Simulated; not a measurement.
# Gap against volume in wurtzite SiC, size series (72 atoms)

The cell holds 72 atoms: 36 Si and 36 C. Its edges and angles: a = 9.311 Å, b = 9.311 Å, c = 10.105 Å, α = 90.0°, β = 90.0°, γ = 120.0°. It derives from SiC (wurtzite), repeated 3×3×2. The starting structure: Wurtzite SiC (a = 3.076 Å, c = 5.048 Å), 3 x 3 x 2 conventional cells; every coordinate displaced by a Gaussian of 0.08 Å.

Calculated with an electronic-structure code: Kohn-Sham DFT, PBE, PAW (set soft_2), plane waves; cutoff 420 eV, Γ point, fixed occupations. The relaxed cell was scaled evenly and the atoms were relaxed at each volume. The gap is that between the highest filled and the lowest empty Kohn-Sham level on the run's k-points.

| volume (Å³/atom) | gap (eV) |
| --- | --- |
| 9.4838 | 2.128 |
| 9.9053 | ? |
| 10.221 | 2.273 |
| 10.538 | 2.330 |
| 10.854 | 2.382 |
| 11.170 | 2.432 |

Task: Fit a straight line in ln V to the rows given and interpolate to the withheld row.

**Working.**

A volume deformation potential makes the spacing linear in u = ln(V/V0), with V0 = 10.538 Å³ the relaxed volume; v is the spacing.

```
u = ln(V/V0)  v (eV)
   -0.105360  2.1276
  -0.0304600  2.2735
           0  2.3298
   0.0295592  2.3818
   0.0582692  2.4315
```

With n = 5: mean u = -0.00959828, mean v = 2.30884, Σ(u − ū)² = 0.015837, Σ(u − ū)(v − v̄) = 0.029476. Slope b = 0.029476 / 0.015837 = 1.8612; intercept a = v̄ − b ū = 2.3267.

At the withheld volume u = -0.06188, and v = a + b u.

Prediction at 9.9053: 2.212 eV. The run gave 2.214 eV, so the fit is low by 0.0025 eV (0.11 % of the value).

The slope, +1.86 eV, says that the spacing widens on expansion. Among the rows given, the largest miss of the fit is at 11.170, by 0.0037 eV (1.2 % of the range of the table).

Limits: The table spans 16 % in volume, wide for a linear law. Semilocal functionals tend to put gaps under measured ones. Only the Γ point is sampled. The mesh needn't hold the band edges.

Wall times in the study that this comes from, which may hold more runs than are used here (PBE, SiC, 72 atoms, k-mesh 1×1×1, cutoff 420 eV), all on 4 threads of Arm Neoverse N1, shared host:

| run | runs | wall time |
| --- | --- | --- |
| SCF and DOS | 1 | 8.8 s |
| relaxation of atoms | 5 | 11 to 13 s each |

[Logs are printed without paths, hosts, clocks, repeated set-up lines and the standing remarks that a program may print on its own settings, such as how far it seeks lower states.]

[Hosts, paths, dates, database ids (printed as entryN), source tags and the programs' standing remarks are cut or masked in the printed files.]
